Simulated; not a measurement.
Computed results, one entry a study.

### Simulated STM of 1 layer of PbS on Au(100)

The cell holds 10 atoms: 8 Au, 1 S and 1 Pb. Cell: a = 4.200 Å, b = 4.200 Å, c = 25.720 Å, α = 90.0°, β = 90.0°, γ = 90.0°. Vacuum lies along c.

| Quantity | Value |
| --- | --- |
| method | plane-wave DFT, PBE-D3(BJ), built-in PAW; Tersoff-Hamann images (and 1 further level or step) |
| program | unnamed code |
| settings of one run | cutoff 420 eV, 14×14×1 k-mesh, Fermi-Dirac occupations, smearing width 0.05 eV, surface 1 layer of PbS on Au(100), biases (-0.3, -1, -2, 0.3, 1, 2) V, heights (2.5, 4) Å |
| cost | 4 runs, 3.7 min in all on 4 threads of Arm Neoverse V1, shared host (the runs of this entry) |
| notes | The program’s warnings: xc potential rough in thin density. The metal is strained in the plane to fit the layer, and one registry was run. Spin-orbit coupling is left out, which matters for the bands of elements this heavy. |
| work function | 3.97 eV |
| filled states, sample bias -0.3 V, setpoint the mean density at 2.5 Å | corrugation 1.3 Å, highest over Pb |
| filled states, sample bias -0.3 V, setpoint the mean density at 4 Å | corrugation 0.66 Å, highest over Pb |
| filled states, sample bias -1 V, setpoint the mean density at 2.5 Å | corrugation 0.83 Å, highest over Pb |
| filled states, sample bias -1 V, setpoint the mean density at 4 Å | corrugation 0.34 Å, highest over Pb |
| filled states, sample bias -2 V, setpoint the mean density at 2.5 Å | corrugation 0.60 Å, highest over Pb |
| filled states, sample bias -2 V, setpoint the mean density at 4 Å | corrugation 0.25 Å, highest over Pb |
| empty states, sample bias +0.3 V, setpoint the mean density at 2.5 Å | corrugation 0.87 Å, highest over Pb |
| empty states, sample bias +0.3 V, setpoint the mean density at 4 Å | corrugation 0.39 Å, highest over Pb |
| empty states, sample bias +1 V, setpoint the mean density at 2.5 Å | corrugation 0.93 Å, highest over Pb |
| empty states, sample bias +1 V, setpoint the mean density at 4 Å | corrugation 0.60 Å, highest over Pb |
| empty states, sample bias +2 V, setpoint the mean density at 2.5 Å | corrugation 1.0 Å, highest over Pb |
| empty states, sample bias +2 V, setpoint the mean density at 4 Å | corrugation 0.51 Å, highest over Pb |

The bright spots lie over Pb in the filled states and over Pb in the empty states, with corrugations from 0.25 to 1.3 Å. Between 3 and 5 Å the density falls as exp(−2κz) with κ from 0.87 to 1.26 Å⁻¹, so the current drops by a factor of 5.7 to 12 per ångström.

[Hosts, paths, dates, database ids (printed as entryN), source tags and the programs' standing remarks are cut or masked in the printed files.]
